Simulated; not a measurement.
# Simulated STM of Ag(110)-(1x2)-Sb surface alloy

Aim: Tersoff-Hamann images and vacuum spectra of Ag(110)-(1x2)-Sb surface alloy.

Method: plane-wave DFT, LDA, built-in PAW, in the first sound run; inputs show where later runs differ.

## Step 1: Set-up

The cell holds 10 atoms: 9 Ag and 1 Sb. Its edges and angles: a = 8.180 Å, b = 2.892 Å, c = 23.084 Å, α = 90.0°, β = 90.0°, γ = 90.0°. Vacuum lies along c.

## Step 2: Relaxing the slab

The structure is relaxed first, because levels and dipoles at a surface follow the positions of the outer atoms.

input.yaml

```yaml
crystal:
  lattice:
    - [8.18, 0.0, 0.0]
    - [0.0, 2.8920667351, 0.0]
    - [0.0, 0.0, 23.0841334701]
  atoms:
    - { symbol: Ag, position: [0.0, 0.0, 0.3682182834] }
    - { symbol: Ag, position: [0.5, 0.0, 0.3682182834] }
    - { symbol: Ag, position: [0.25, 0.5, 0.4308601568] }
    - { symbol: Ag, position: [0.75, 0.5, 0.4308601568] }
    - { symbol: Ag, position: [0.0, 0.0, 0.4935020303] }
    - { symbol: Ag, position: [0.5, 0.0, 0.4935020303] }
    - { symbol: Ag, position: [0.25, 0.5, 0.5561439037] }
    - { symbol: Ag, position: [0.75, 0.5, 0.5561439037] }
    - { symbol: Ag, position: [0.0, 0.0, 0.6187857772] }
    - { symbol: Sb, position: [0.5, 0.0, 0.6317817166] }
kpoints:
  mp_grid: { grid: [4, 10, 1] }
hamiltonian:
  xc: lda
scf:
  occupations: { method: fermi_dirac, width: 0.1 }
  convergence: { dr2_threshold: 1.0e-08 }
efield:
  axis: 3
  dipole_correction: true
  ramp_position: 0.97
  ramp_width: 0.06
relax:
  f_tol: 0.015
  max_steps: 90
  constraints: [{ sites: [0, 1, 2, 3] }]
output:
  write_potential: true
  write_density: true
  volumetric_format: npy
```

The run is started by

```
$ dft run input.yaml --threads 4 --pin off --max-ram 6144MiB --backend cpu --events-out ev --progress --plain --runs-dir out
```

Numbers of over 12 decimals in the logs are rounded to 6 here.

Log:

```text
Engine: dft, aarch64-unknown-linux-gnu
Pseudopotentials: kind: paw
Pseudopotential: Ag, paw, valence charge 19, recommended cutoff 420 eV (normal), Ag.paw
Pseudopotential: Sb, paw, valence charge 15, recommended cutoff 420 eV (normal), Sb.paw
Functional definition: SPW92
  exchange = slater_x
  correlation = pw_c
Crystal: 10 atoms, lattice volume = 546.104 Å³
Basis set: ecut = 420 eV, 10683 PW (Γ)
Bands: 112, of which v1, the nominal top of the filled ones, is band 93 counted from 1 (92 counted from 0)
Symmetry: 4 space group operations
Space group: Pmm2 (ITA 25), of the structure as read, at distance tolerance 8.2e-5 Å
k-points: 18 of 40
Non-local potential: Ag, projectors of the file, l = 0: 3, l = 1: 2, l = 2: 2, l = 3: 1
Non-local potential: Sb, projectors of the file, l = 0: 2, l = 1: 2, l = 2: 2, l = 3: 2
PAW form: soft (Blöchl's): semilocal exchange-correlation on the pseudo side does not see the compensation charge
PAW frozen core: Ag, regenerated for the run's functional, and the local potential with it (the file was generated under x = pbe(κ = 0.804, μ = 0.219515), c = pbe(β = 0.066725))
PAW frozen core: Sb, regenerated for the run's functional, and the local potential with it (the file was generated under x = pbe(κ = 0.804, μ = 0.219515), c = pbe(β = 0.066725))
PAW one-centre angular grid: Ag, 590 points (default); XC on 64 Gauss nodes
PAW one-centre angular grid: Sb, 590 points (default); XC on 64 Gauss nodes
Initial density: superposition of atomic densities (neutral atoms: chi_scale 0, normalization atom), corrected by the library's trained network
Initial wavefunctions: pseudopotential atomic-orbital guess
Functional: x = slater, c = lda
SCF iter   1: F=—  HF=-73455.339820 eV  |F-HF|=—  |Δ(HF+E_count)|=         —  Δρ=7.40e-3  dr2=5.28e-1  ethr=1.77e-3  p=0.016 e·Å  D=5.23e-3 V/Å  ΔV_dip=-0.12 eV  dr2_dipole=9.72e-2  V_vac-E_F(+/−)=4.51/4.63 eV  ⟨swp⟩=7.7  Hψ=8564  notcnv=0  defer=82
efield: sawtooth ramp at fractional position 0.9700 (set: `efield.ramp_position`, or a place that a band, a saddle search or an elastic batch's reference lends), width 0.0600; the density the first Hamiltonian is built on has a dipole p = 0.016 e·Å; the dipole correction subtracts the counter field D = 5.23e-3 V/Å, which shifts the + side's vacuum level by -0.12 eV against the − side's; the planar-averaged density in the ramp window peaks in size at 6.2e-6 e/Å³
preconditioner: auto → LDOS  [metal: Δε(μ)=0.028 eV  Ē_g=8.486 eV  σ=0.100 eV  W_gap=0.07  n_scr=82 (ndim 8)  ℏωp=16.2 eV  f_vac=0.614  D(μ)=4.51/eV (n_scr^D=22)  β→1.0]
SCF iter   2: F=—  HF=-73455.377769 eV  |F-HF|=—  |Δ(HF+E_count)|=   3.79e-2  Δρ=9.41e-3  dr2=3.87e-1  ethr=2.84e-4  p=0.015 e·Å  D=4.92e-3 V/Å  ΔV_dip=-0.11 eV  dr2_dipole=1.61e-3  V_vac-E_F(+/−)=4.58/4.69 eV  ⟨swp⟩=2.3  Hψ=4154  notcnv=0  defer=139
SCF iter   3: F=—  HF=-73455.264601 eV  |F-HF|=—  |Δ(HF+E_count)|=   1.13e-1  Δρ=1.30e-3  dr2=1.75e-2  ethr=2.08e-4  p=0.013 e·Å  D=4.25e-3 V/Å  ΔV_dip=-0.10 eV  dr2_dipole=3.90e-3  V_vac-E_F(+/−)=4.56/4.66 eV  ⟨swp⟩=2.0  Hψ=2987  notcnv=0  defer=139
SCF iter   4: F=—  HF=-73455.261866 eV  |F-HF|=—  |Δ(HF+E_count)|=   2.74e-3  Δρ=3.62e-4  dr2=7.39e-4  ethr=9.38e-6  p=0.013 e·Å  D=4.17e-3 V/Å  ΔV_dip=-0.10 eV  dr2_dipole=2.25e-5  V_vac-E_F(+/−)=4.56/4.65 eV  ⟨swp⟩=2.2  Hψ=3333  notcnv=0  defer=139
SCF iter   5: F=—  HF=-73455.261749 eV  |F-HF|=—  |Δ(HF+E_count)|=   1.17e-4  Δρ=1.05e-4  dr2=5.29e-5  ethr=3.98e-7  p=0.013 e·Å  D=4.31e-3 V/Å  ΔV_dip=-0.10 eV  dr2_dipole=1.98e-6  V_vac-E_F(+/−)=4.55/4.65 eV  ⟨swp⟩=2.2  Hψ=3515  notcnv=0  defer=139
SCF iter   6: F=—  HF=-73455.261729 eV  |F-HF|=—  |Δ(HF+E_count)|=   2.03e-5  Δρ=4.12e-5  dr2=1.04e-5  ethr=2.84e-8  p=0.013 e·Å  D=4.41e-3 V/Å  ΔV_dip=-0.10 eV  dr2_dipole=3.06e-7  V_vac-E_F(+/−)=4.55/4.66 eV  ⟨swp⟩=2.0  Hψ=3509  notcnv=0  defer=139
SCF iter   7: F=—  HF=-73455.261490 eV  |F-HF|=—  |Δ(HF+E_count)|=   2.39e-4  Δρ=1.06e-5  dr2=7.90e-7  ethr=5.58e-9  p=0.013 e·Å  D=4.47e-3 V/Å  ΔV_dip=-0.10 eV  dr2_dipole=7.84e-9  V_vac-E_F(+/−)=4.55/4.66 eV  ⟨swp⟩=2.1  Hψ=2972  notcnv=0  defer=139
SCF iter   8: F=—  HF=-73455.261490 eV  |F-HF|=—  |Δ(HF+E_count)|=   9.82e-8  Δρ=2.74e-6  dr2=5.78e-8  ethr=4.25e-10  p=0.014 e·Å  D=4.49e-3 V/Å  ΔV_dip=-0.10 eV  dr2_dipole=9.70e-9  V_vac-E_F(+/−)=4.55/4.66 eV  ⟨swp⟩=2.0  Hψ=3095  notcnv=0  defer=139
SCF iter   9: F=—  HF=-73455.261490 eV  |F-HF|=—  |Δ(HF+E_count)|=   8.62e-8  Δρ=1.32e-6  dr2=1.15e-8  ethr=5.38e-12  p=0.014 e·Å  D=4.50e-3 V/Å  ΔV_dip=-0.10 eV  dr2_dipole=1.50e-9  V_vac-E_F(+/−)=4.55/4.66 eV  ⟨swp⟩=9.2  Hψ=12676  notcnv=0
SCF iter  10: F=-73455.261490 eV  HF=-73455.261490 eV  |F-HF|=1.57e-9  |Δ(HF+E_count)|=   1.63e-9  Δρ=3.47e-7  dr2=8.70e-10  ethr=5.38e-12  p=0.014 e·Å  D=4.51e-3 V/Å  ΔV_dip=-0.10 eV  dr2_dipole=1.90e-11  V_vac-E_F(+/−)=4.55/4.66 eV  ⟨swp⟩=8.1  Hψ=11705  notcnv=0
SCF 1 converged in 10 iterations: F = -73455.261490 eV  dr2 = 8.70e-10
  greatest PAW one-centre occupation: 1.002 electrons in one spin orbital (limit 2), on the Ag atom at site 7 (counted from 0), in its partial waves of l = 0
relax step   1: F+E_penalty+E_count = -73455.26149010 eV  Δ(F+E_penalty+E_count) = +0.000e0 eV  max|allowed force component| = 9.123e-1 eV/Å  Δτ_max = 0.0000 Å  (10 SCF iters, accepted)
Initial density: handed on by an earlier stage of this run
Initial wavefunctions: those handed on with the density
iter 1 solved again at ethr=2.02e-5 eV; its pass at ethr=3.10e-3 eV (dr2=3.76e-2 eV) is discarded
SCF iter   1: F=—  HF=-73455.493160 eV  |F-HF|=—  |Δ(HF+E_count)|=         —  Δρ=2.72e-3  dr2=3.66e-2  ethr=2.02e-5  p=0.014 e·Å  D=4.51e-3 V/Å  ΔV_dip=-0.10 eV  dr2_dipole=2.23e-4  V_vac-E_F(+/−)=4.54/4.64 eV  ⟨swp⟩=2.0  Hψ=8021  notcnv=0  defer=142
efield: sawtooth ramp at fractional position 0.9700 (set: `efield.ramp_position`, or a place that a band, a saddle search or an elastic batch's reference lends), width 0.0600; the density the first Hamiltonian is built on has a dipole p = 0.014 e·Å; the dipole correction subtracts the counter field D = 4.51e-3 V/Å, which shifts the + side's vacuum level by -0.10 eV against the − side's; the planar-averaged density in the ramp window peaks in size at 8.0e-7 e/Å³
preconditioner: auto → LDOS  [metal: Δε(μ)=0.034 eV  Ē_g=8.709 eV  σ=0.100 eV  W_gap=0.08  n_scr=82 (ndim 8)  ℏωp=16.2 eV  f_vac=0.621  D(μ)=4.48/eV (n_scr^D=22)  β→1.0]
[...]
SCF iter   8: F=—  HF=-73455.567533 eV  |F-HF|=—  |Δ(HF+E_count)|=   9.76e-8  Δρ=1.64e-6  dr2=2.28e-8  ethr=1.97e-10  p=0.011 e·Å  D=3.54e-3 V/Å  ΔV_dip=-0.08 eV  dr2_dipole=5.16e-12  V_vac-E_F(+/−)=4.57/4.66 eV  ⟨swp⟩=2.0  Hψ=3464  notcnv=0  defer=141
SCF iter   9: F=-73455.567533 eV  HF=-73455.567533 eV  |F-HF|=3.59e-9  |Δ(HF+E_count)|=   3.09e-8  Δρ=5.90e-7  dr2=2.23e-9  ethr=5.38e-12  p=0.011 e·Å  D=3.53e-3 V/Å  ΔV_dip=-0.08 eV  dr2_dipole=2.01e-11  V_vac-E_F(+/−)=4.57/4.66 eV  ⟨swp⟩=9.1  Hψ=12356  notcnv=0
SCF 3 converged in 9 iterations: F = -73455.567533 eV  dr2 = 2.23e-9
  greatest PAW one-centre occupation: 1.002 electrons in one spin orbital (limit 2), on the Ag atom at site 6 (counted from 0), in its partial waves of l = 0
relax step   3: F+E_penalty+E_count = -73455.56753341 eV  Δ(F+E_penalty+E_count) = -8.579e-2 eV  max|allowed force component| = 1.291e-1 eV/Å  Δτ_max = 0.1949 Å  (9 SCF iters, accepted)
[...]
relax step   4: F+E_penalty+E_count = -73455.56929342 eV  Δ(F+E_penalty+E_count) = -1.760e-3 eV  max|allowed force component| = 1.215e-1 eV/Å  Δτ_max = 0.0531 Å  (8 SCF iters, accepted)
SCF iter   1: F=—  HF=-73455.571965 eV  |F-HF|=—  |Δ(HF+E_count)|=         —  Δρ=4.61e-4  dr2=1.01e-3  ethr=5.64e-6  p=0.008 e·Å  D=2.68e-3 V/Å  ΔV_dip=-0.06 eV  dr2_dipole=4.60e-5  V_vac-E_F(+/−)=4.58/4.64 eV  ⟨swp⟩=3.0  Hψ=5450  notcnv=0  defer=140
efield: sawtooth ramp at fractional position 0.9700 (set: `efield.ramp_position`, or a place that a band, a saddle search or an elastic batch's reference lends), width 0.0600; the density the first Hamiltonian is built on has a dipole p = 0.008 e·Å; the dipole correction subtracts the counter field D = 2.68e-3 V/Å, which shifts the + side's vacuum level by -0.06 eV against the − side's; the planar-averaged density in the ramp window peaks in size at 1.0e-6 e/Å³
preconditioner: auto → LDOS  [metal: Δε(μ)=0.021 eV  Ē_g=8.854 eV  σ=0.100 eV  W_gap=0.05  n_scr=82 (ndim 8)  ℏωp=16.2 eV  f_vac=0.629  D(μ)=4.15/eV (n_scr^D=22)  β→1.0]
SCF iter   2: F=—  HF=-73455.571880 eV  |F-HF|=—  |Δ(HF+E_count)|=   8.53e-5  Δρ=2.99e-4  dr2=9.73e-4  ethr=5.43e-7  p=0.009 e·Å  D=3.03e-3 V/Å  ΔV_dip=-0.07 eV  dr2_dipole=5.18e-5  V_vac-E_F(+/−)=4.58/4.65 eV  ⟨swp⟩=2.0  Hψ=3840  notcnv=0  defer=140
SCF iter   3: F=—  HF=-73455.571657 eV  |F-HF|=—  |Δ(HF+E_count)|=   2.23e-4  Δρ=6.31e-5  dr2=3.26e-5  ethr=5.23e-7  p=0.009 e·Å  D=3.02e-3 V/Å  ΔV_dip=-0.07 eV  dr2_dipole=1.32e-6  V_vac-E_F(+/−)=4.58/4.65 eV  ⟨swp⟩=2.1  Hψ=3191  notcnv=0  defer=140
SCF iter   4: F=—  HF=-73455.571652 eV  |F-HF|=—  |Δ(HF+E_count)|=   5.06e-6  Δρ=3.35e-5  dr2=1.05e-5  ethr=1.75e-8  p=0.009 e·Å  D=3.03e-3 V/Å  ΔV_dip=-0.07 eV  dr2_dipole=3.62e-9  V_vac-E_F(+/−)=4.58/4.65 eV  ⟨swp⟩=3.0  Hψ=4258  notcnv=0  defer=140
SCF iter   5: F=—  HF=-73455.571385 eV  |F-HF|=—  |Δ(HF+E_count)|=   2.67e-4  Δρ=1.05e-5  dr2=1.06e-6  ethr=5.67e-9  p=0.009 e·Å  D=3.04e-3 V/Å  ΔV_dip=-0.07 eV  dr2_dipole=2.62e-10  V_vac-E_F(+/−)=4.58/4.65 eV  ⟨swp⟩=2.0  Hψ=2904  notcnv=0  defer=140
SCF iter   6: F=—  HF=-73455.571385 eV  |F-HF|=—  |Δ(HF+E_count)|=   1.61e-7  Δρ=3.00e-6  dr2=7.71e-8  ethr=5.70e-10  p=0.009 e·Å  D=3.05e-3 V/Å  ΔV_dip=-0.07 eV  dr2_dipole=1.70e-9  V_vac-E_F(+/−)=4.58/4.65 eV  ⟨swp⟩=2.0  Hψ=2888  notcnv=0  defer=140
SCF iter   7: F=-73455.571385 eV  HF=-73455.571385 eV  |F-HF|=1.00e-9  |Δ(HF+E_count)|=   1.01e-8  Δρ=6.09e-7  dr2=3.34e-9  ethr=5.38e-12  p=0.009 e·Å  D=3.06e-3 V/Å  ΔV_dip=-0.07 eV  dr2_dipole=3.87e-11  V_vac-E_F(+/−)=4.58/4.65 eV  ⟨swp⟩=7.8  Hψ=13774  notcnv=0
SCF 5 converged in 7 iterations: F = -73455.571385 eV  dr2 = 3.34e-9
relax step   5: F+E_penalty+E_count = -73455.57138461 eV  Δ(F+E_penalty+E_count) = -2.091e-3 eV  max|allowed force component| = 5.557e-3 eV/Å  Δτ_max = 0.0221 Å  (7 SCF iters, accepted)
NSCF: frozen V_eff on 18 k-points
the band table was solved once a step of the walk had ended and its energy, with any forces and stress, was formed, with the checks that follow a solve (10492 applications of the Hamiltonian). They found nothing against the state; the energy, forces and stress were not computed again (output.eigenvalues in the input reference)
WARN: The output density's exchange-correlation potential varies sharply where the density is thin. Do not read a vacuum level from v_tot or v_xc, or from such a field of the output density. On a cell that repeats whose density bears no net charge and no dipole along the vacuum's axis use v_es (v_loc + v_h of the components); under efield.dipole_correction with no amplitude use v_es + v_field, which holds any externa [...]
SCF converged after 7 iterations
Free energy (F): -73455.571385 eV
Harris-Foulkes:  -73455.571385 eV  (|F-HF|=1.00e-9)
Internal energy: -73455.441340 eV  (E = F + TS)
E sigma→0 (E₀):  -73455.506362 eV
Entropy (-TS):   -0.130045 eV (-13.004 meV/atom)
Fermi energy:    2.230413 eV
Dipole field:    D = 0.003060 V/Å  (p = 0.009236 e·Å, saw-weighted, corrected)
Work function:   Φ+ = 4.5771 eV   Φ− = 4.6478 eV
Levels:          The Fermi level and band energies are counted from a zero that moves with the ramp; work functions are not
--- Per-component energies (eV) ---
  E_band       = -4945.384615
  E_kinetic    = 4957.986989
  E_local      = -273725.975950  (includes V_loc(G=0)·N_el)
  E_nonlocal   = 1146.995041
  E_hartree    = 134549.447495
  E_xc         = -1788.117943
  E_vxc        = -2204.991251  (∫ρ·V_xc dr)
  E_paw        = -38361.821909  (= ΣΔE_a)
  E_vpaw       = -4218.470942  (= ΣTr[D̂ρ^β])
  E_aug_tail   = 0.002337  (compensation charges beyond the density's cutoff)
  E_efield     = 0.000014  (sawtooth field / dipole correction)
  E_vefield    = 0.168830  (∫n·V_field dr)
  E_ewald      = 99758.960496
  E_core_change = 7.082091  (= ΣΔE_core)
  E_smearing   = -0.130045  (= −TS)
  E_closure    = -0.000000  (closes the sum)
  Σ components = -73455.571385   (vs F -73455.571385, Δ=0.00e0)
--- Forces (eV/Å), atoms counted from 1 ---
  atom   1  Ag     0.00000000     0.00000000     0.49562107
  atom   2  Ag     0.00000000     0.00000000     0.62457057
  atom   3  Ag     0.01604417     0.00000000    -0.56385087
  atom   4  Ag    -0.01604417     0.00000000    -0.56385087
  atom   5  Ag     0.00000000     0.00000000     0.00233756
  atom   6  Ag     0.00000000     0.00000000    -0.00149035
  atom   7  Ag    -0.00160257     0.00000000     0.00555721
  atom   8  Ag     0.00160257     0.00000000     0.00555721
  atom   9  Ag     0.00000000     0.00000000    -0.00408178
  atom  10  Sb     0.00000000     0.00000000    -0.00041109
  max |Σ_I F_I| component: 4.13e-5 eV/Å
--- Band table (eV; the first three rows and the last of 18) ---
  k-point 0: bands = [... 89 lower, -0.6021, -0.4788, -0.0665, 0.0479, 1.3302, 1.9820, 3.0215, 3.6638, ... 15 higher]
  k-point 1: bands = [... 89 lower, -0.4822, -0.3801, 0.3661, 0.4526, 1.5056, 2.4122, 3.1981, 3.9067, ... 15 higher]
  k-point 2: bands = [... 89 lower, -0.1499, 0.0569, 1.0983, 1.2100, 1.9974, 3.3774, 3.6608, 4.4511, ... 15 higher]
  k-point 17: bands = [... 89 lower, 2.1512, 2.2002, 2.5060, 3.2670, 3.3278, 3.6721, 4.6058, 5.2085, ... 15 higher]
--- Relaxed structure (5 steps of the walk, 5 accepted, 0 SCFs on fresh bases) ---
  F+E_penalty+E_count = -73455.57138461 eV   max|allowed force component| = 5.557e-3 eV/Å
  atoms:
    - { symbol: Ag, position: [0.0, 0.0, 0.3682182834] }
    - { symbol: Ag, position: [0.5, 0.0, 0.3682182834] }
    - { symbol: Ag, position: [0.25, 0.5, 0.430860] }
    - { symbol: Ag, position: [0.75, 0.5, 0.430860] }
    - { symbol: Ag, position: [0.0, 0.0, 0.487662] }
    - { symbol: Ag, position: [0.5, 0.0, 0.489666] }
    - { symbol: Ag, position: [0.248080, 0.5, 0.551770] }
    - { symbol: Ag, position: [0.751920, 0.5, 0.551770] }
    - { symbol: Ag, position: [0.0, 0.0, 0.605242] }
    - { symbol: Sb, position: [0.5, 0.0, 0.613960] }
```

Wall time 2.4 min (4 threads of Arm Neoverse V2, shared host); peak memory 1.8 GiB; 9.6 min of CPU time.

The steps of the relaxation:

```tsv
step	energy less that of the first step (eV)	largest force component (eV/Å)
1	0.0000	0.9123
2	-0.2203	0.4546
3	-0.3060	0.1291
4	-0.3078	0.1215
5	-0.3099	0.0056
```

The run keeps the 4 symmetry operations that it works with, so distortions that break them were not tested.

The atoms that moved most (Å):

```tsv
atom	dx	dy	dz	length
Sb10	0.000	0.000	-0.411	0.411
Ag9	0.000	0.000	-0.313	0.313
Ag5	0.000	0.000	-0.135	0.135
Ag8	0.016	0.000	-0.101	0.102
Ag7	-0.016	0.000	-0.101	0.102
Ag6	0.000	0.000	-0.089	0.089
```

Numbers from this step:

```
energy at zero smearing        : -73455.5064 eV
work function, upper face      : 4.577 eV
work function, lower face      : 4.648 eV
dipole along the normal        : 0.009236 e·Å
step between the vacuum levels : -0.07064 eV
```

The relaxation took 5 steps and lowered the energy by 0.31 eV; the largest force on the free atoms ends at 0.0056 eV/Å.

The work function of the upper face is 4.58 eV.

[end of part 1 of 3]

[Logs are printed without paths, hosts, clocks, repeated set-up lines and the standing remarks that a program may print on its own settings, such as how far it seeks lower states.]

[Hosts, paths, dates, database ids (printed as entryN), source tags and the programs' standing remarks are cut or masked in the printed files.]
